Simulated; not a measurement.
# What other settings do to the phonons of TePtSe monolayer, Janus

Wanted: the effect of changed and faulty phonon settings on TePtSe monolayer, Janus.

Method: DFT PBEsol, scalar-relativistic, plane waves, PAW.

Most raw output is cut from this account.

### 1. The starting structure

The cell holds 3 atoms: 1 Pt, 1 Se and 1 Te. Its edges and angles: a = 3.841 Å, b = 3.841 Å, c = 30.000 Å, α = 90.0°, β = 90.0°, γ = 120.0°. Vacuum lies along c.

### 2. Linear response at the zone centre

The cell comes from relaxations at this level that are not shown. The zone centre comes first: it holds the modes that light can see, as far as symmetry allows. The response to a homogeneous field gives the Born charges and the dielectric tensor, and its change with displacement the Raman tensors.

Contents of input.yaml:

```yaml
crystal:
  lattice:
    - [3.8405922581, 0.0, 0.0]
    - [-1.9202961291, 3.3260504611, 0.0]
    - [0.0, 0.0, 30.0]
  atoms:
    - { symbol: Pt, position: [0.0, 0.0, 0.3336110262] }
    - { symbol: Se, position: [0.3333333333, 0.6666666667, 0.3760500327] }
    - { symbol: Te, position: [0.6666666667, 0.3333333333, 0.2870056078] }
  periodic: [true, true, false]
kpoints:
  mp_grid: { grid: [9, 9, 1] }
hamiltonian:
  xc: pbesol
scf:
  occupations: { method: fixed }
output:
  eigenvalues: true
phonons:
  method: dfpt
  dielectric: true
  raman: true
```

Launch:

```console
> dft run input.yaml --threads 8 --pin off --max-ram 14336MiB --backend cpu --events-out ev --progress --plain --runs-dir out
```

Elapsed: 12 min, on 8 threads of Arm Neoverse V2, shared host; peak memory 4.1 GiB; 88 min of CPU time.

Numbers from this step:

```yaml
gap_on_the_k_mesh: 1.024 eV
sum_rule_residual_before_enforcement: 7.91e-5 eV/Å²
miss_of_the_charge_sum_rule: 0.001578 e
estimated_error_of_the_dielectric_tensor: 0.01964
estimated_error_of_the_born_charges: 0.02012 e
point_group: 3m
area_per_atom: 4.258 Å²
highest_optical_mode_at_the_zone_centre_no_lo_to_term: 209.5 cm⁻¹
lowest_optical_zone_centre_mode: 151.6 cm⁻¹
largest_born_charge_third_of_the_trace: 1.186 e
```

Without the LO-TO term. Patterns of degenerate modes are one choice out of their space. Modes at Γ, with each element's share of the kinetic energy:

| mode | frequency (cm⁻¹) | symmetry | Pt % | Se % | Te % |
| --- | --- | --- | --- | --- | --- |
| 1 | 0.0 | acoustic | 49 | 20 | 32 |
| 2 | 0.0 | acoustic | 49 | 20 | 32 |
| 3 | 0.0 | acoustic | 49 | 20 | 32 |
| 4 | 151.6 | E | 2 | 47 | 51 |
| 5 | 151.6 | E | 2 | 47 | 51 |
| 6 | 173.5 | A1 | 10 | 26 | 63 |
| 7 | 198.6 | E | 49 | 33 | 17 |
| 8 | 198.6 | E | 49 | 33 | 17 |
| 9 | 209.5 | A1 | 41 | 54 | 5 |

Displacements in mode 5 (151.6 cm⁻¹), the largest set to 1:
```
Pt1 -0.13 -0.02  0.00
Se2 -1.00 -0.16  0.00
Te3  0.82  0.13  0.00
```

Displacements in mode 9 (209.5 cm⁻¹), the largest set to 1:
```
Pt1  0.00  0.00 -0.56
Se2  0.00  0.00  1.00
Te3  0.00  0.00  0.23
```

Before it was imposed, the acoustic sum rule was missed by 7.9e-5 eV/Å² and the charge sum rule by 0.0016 e. Small misses are needed for a sound result but don't prove that mesh and cutoff are converged. The lowest optical mode is real, 152 cm⁻¹.

### 3. Response at finite wavevector

Stability and thermal properties need the whole zone. Linear response on a 3×3×1 q mesh gives force constants as far as a supercell of that size would, and the tensors from the zone-centre run are typed in so that the long-range dipole term is interpolated apart.

input.yaml, the sections that differ from step 2:

```yaml
phonons:
  method: dfpt
  qmesh: [3, 3, 1]
  temperatures: { t_max: 1000, t_step: 50 }
  qpath:
    path:
      - [0.0, 0.0, 0.0]
      - [0.5, 0.0, 0.0]
      - [0.33333333, 0.33333333, 0.0]
      - [0.0, 0.0, 0.0]
    npoints: 10
  isolated: true
  non_analytic_term:
    high_frequency_dielectric_tensor: [[5.1067, 0.0, 0.0], [0.0, 5.1067, 0.0], [0.0, 0.0, 1.1727]]
    born_effective_charges:
      - { species: Pt, tensor: [[1.8016, 0.0, 0.0], [0.0, 1.8016, 0.0], [0.0, 0.0, -0.0441]] }
      - { species: Se, tensor: [[-1.6951, 0.0, 0.0], [0.0, -1.6951, 0.0], [0.0, 0.0, 0.0115]] }
      - { species: Te, tensor: [[-0.1065, 0.0, 0.0], [0.0, -0.1065, 0.0], [0.0, 0.0, 0.0325]] }
    source: "zone-centre run at this cell"
# crystal, kpoints, hamiltonian, scf, output: as in step 2
```

The job ended after 2.4 min (8 threads; peak memory 2.2 GiB; 18 min of CPU time).

Numbers from this step:

```
sum-rule residual before enforcement                    : 5.29e-5 eV/Å²
lowest frequency on the path                            : -10.66 cm⁻¹
highest frequency on the path or at a solved wavevector : 209.5 cm⁻¹
lowest mode on the q mesh (acoustic modes at Γ apart)   : 47.03 cm⁻¹
```

Frequencies (cm⁻¹) solved at each irreducible wavevector; negative means imaginary. Frequencies by wavevector, by row:

```csv
q in reciprocal lattice units,star,mode 1,mode 2,mode 3,mode 4,mode 5,mode 6,mode 7,mode 8,mode 9
0 0 0,1,0,0,0,151.6,151.6,173.5,198.6,198.6,209.5
0 0.3333 0,6,47,67,103.5,151.6,164.8,179.9,190.3,192.7,201.2
0.3333 0.3333 0,2,64.7,111.4,117.9,157.2,157.5,179.1,181.3,189.7,194.3
```

Symmetry leaves 3 wavevectors to solve. The lowest mode among them, the acoustic zeros apart, lies at q = (0, 0.333, 0) and is real, 47.0 cm⁻¹. Between them the interpolated path dips to 11i cm⁻¹.

### 4. Test: finite displacements in a 5×5×3 supercell

The change under test: finite displacements in a 5×5×3 supercell. Against the base run the input also has no typed dielectric and Born tensors and a cap on SCF iterations.

input.yaml, the sections that differ from step 3:

```yaml
scf:
  occupations: { method: fixed }
  max_iter: 70
phonons:
  method: fd
  supercell: [5, 5, 3]
  temperatures: { t_max: 1000, t_step: 50 }
  qpath:
    path:
      - [0.0, 0.0, 0.0]
      - [0.5, 0.0, 0.0]
      - [0.33333333, 0.33333333, 0.0]
      - [0.0, 0.0, 0.0]
    npoints: 10
# crystal, kpoints, hamiltonian, output: as in step 3
```

It took 0.02 s on 8 threads; peak memory 0.032 GiB.

The program refused the input before any cycle.

The program's message: “Error: 2 input errors — fix all and re-run
  1. invalid value for `phonons.supercell`: axis 0: the count 5 must divide kpoints.mp_grid.grid dimension 9 — the displaced supercells solve the k-mesh fold …”

The fault put into the input: a supercell that doesn't divide the k mesh.

### 5. Test: symmetry off

The change under test: symmetry off. The result should not change, only the cost. Against the base run the input also has no typed dielectric and Born tensors and no q mesh.

Contents of input.yaml:

```yaml
crystal:
  lattice:
    - [3.8405922581, 0.0, 0.0]
    - [-1.9202961291, 3.3260504611, 0.0]
    - [0.0, 0.0, 30.0]
  atoms:
    - { symbol: Pt, position: [0.0, 0.0, 0.3336110262] }
    - { symbol: Se, position: [0.3333333333, 0.6666666667, 0.3760500327] }
    - { symbol: Te, position: [0.6666666667, 0.3333333333, 0.2870056078] }
  symmetry: { detect: false }
  periodic: [true, true, false]
kpoints:
  mp_grid: { grid: [9, 9, 1] }
hamiltonian:
  xc: pbesol
scf:
  occupations: { method: fixed }
output:
  eigenvalues: true
phonons:
  method: dfpt
```

Wall time 80 s (8 threads); peak memory 2.1 GiB; 9.6 min of CPU time.

Numbers from this step:

| Item | Value |
| --- | --- |
| sum-rule residual before enforcement | 6.67e-5 eV/Å² |

Without the LO-TO term. Patterns of degenerate modes are one choice out of their space. Modes at Γ, with each element's share of the kinetic energy:

(Unchanged from step 2.)

With symmetry off the modes at Γ move by less than 0.1 cm⁻¹.

### 6. Test: Methfessel-Paxton smearing 0.05 eV

The change under test: Methfessel-Paxton smearing 0.05 eV. Smearing changes how the states near the Fermi level or the gap screen a displacement. Against the base run the input also has a 2×2×1 q mesh, no typed dielectric and Born tensors and a 10×10×1 k mesh.

Contents of input.yaml:

```yaml
crystal:
  lattice:
    - [3.8405922581, 0.0, 0.0]
    - [-1.9202961291, 3.3260504611, 0.0]
    - [0.0, 0.0, 30.0]
  atoms:
    - { symbol: Pt, position: [0.0, 0.0, 0.3336110262] }
    - { symbol: Se, position: [0.3333333333, 0.6666666667, 0.3760500327] }
    - { symbol: Te, position: [0.6666666667, 0.3333333333, 0.2870056078] }
  periodic: [true, true, false]
kpoints:
  mp_grid: { grid: [10, 10, 1] }
hamiltonian:
  xc: pbesol
scf:
  occupations: { method: methfessel_paxton, width: 0.05 }
output:
  eigenvalues: true
phonons:
  method: dfpt
  qmesh: [2, 2, 1]
  temperatures: { t_max: 1000, t_step: 50 }
  qpath:
    path:
      - [0.0, 0.0, 0.0]
      - [0.5, 0.0, 0.0]
      - [0.33333333, 0.33333333, 0.0]
      - [0.0, 0.0, 0.0]
    npoints: 10
```

It took 89 s on 8 threads; peak memory 1.9 GiB; 11 min of CPU time.

This step gave:

- gap on the k-mesh: 1.023 eV
- sum-rule residual before enforcement: 8.81e-5 eV/Å²
- lowest frequency on the path: 0 cm⁻¹
- mean frequency: 144 cm⁻¹
- lowest mode on the q mesh (acoustic modes at Γ apart): 65.23 cm⁻¹
- zero-point energy per atom: 26.77 meV
- heat capacity at 300 K: 23.83 J/(mol atoms K)
- vibrational entropy at 300 K: 37.55 J/(mol atoms K)
- edges of the widest gap between branches, on path and mesh: 124.7, 144.5 cm⁻¹

Frequencies (cm⁻¹) solved at each irreducible wavevector; negative means imaginary. Frequencies by wavevector, by row:

```
q in reciprocal lattice units  star  mode 1  mode 2  mode 3  mode 4  mode 5  mode 6  mode 7  mode 8  mode 9
                        0 0 0     1       0       0       0   151.6   151.6   173.4   198.7   198.7   209.5
                     0 -0.5 0     3    65.2    80.7   124.7   144.5   157.8   175.1   187.9   194.5   205.2
```

Without the LO-TO term. Patterns of degenerate modes are one choice out of their space. Modes at Γ, with each element's share of the kinetic energy:

```
mode  frequency (cm⁻¹)  symmetry  Pt %  Se %  Te %
   1               0.0  acoustic    49    20    32
   2               0.0  acoustic    49    20    32
   3               0.0  acoustic    49    20    32
   4             151.6         E     2    47    51
   5             151.6         E     2    47    51
   6             173.4        A1    10    27    63
   7             198.7         E    49    33    17
   8             198.7         E    49    33    17
   9             209.5        A1    42    54     5
```

With Methfessel-Paxton smearing 0.05 eV the modes at Γ move by up to 0.1 cm⁻¹. The gap is many times the width, so the smearing changes the occupations by next to nothing.

### 7. Outcome

* highest optical mode at the zone centre (no LO-TO term), base: 209 cm⁻¹
* lowest optical zone-centre mode, base: 152 cm⁻¹
* highest optical mode at the zone centre (no LO-TO term), symmetry off: 209 cm⁻¹
* lowest optical zone-centre mode, symmetry off: 152 cm⁻¹
* highest optical mode at the zone centre (no LO-TO term), Methfessel-Paxton smearing 0.05 eV: 210 cm⁻¹
* lowest optical zone-centre mode, Methfessel-Paxton smearing 0.05 eV: 152 cm⁻¹

With finite displacements in a 5×5×3 supercell the run was refused at the start: a supercell that doesn't divide the k mesh. With symmetry off the modes at Γ move by less than 0.1 cm⁻¹. With Methfessel-Paxton smearing 0.05 eV the modes at Γ move by up to 0.1 cm⁻¹. The gap is many times the width, so the smearing changes the occupations by next to nothing. In a sheet or slab the interpolated bending branch near Γ is rough, since the rotational sum rule isn't imposed. Dielectric tensors refer to the cell with its vacuum. The program warns that the interpolation holds no quadrupole term, so branches close to Γ can be off in this crystal. Spin-orbit coupling is left out, which can matter for the heavy elements here. The starting cell was built on a prototype and not taken from a measurement. These are harmonic frequencies at zero temperature: anharmonic shifts, linewidths and thermal expansion are left out.

[Logs are printed without paths, hosts, clocks, repeated set-up lines and the standing remarks that a program may print on its own settings, such as how far it seeks lower states.]

[Hosts, paths, dates, database ids (printed as entryN), source tags and the programs' standing remarks are cut or masked in the printed files.]
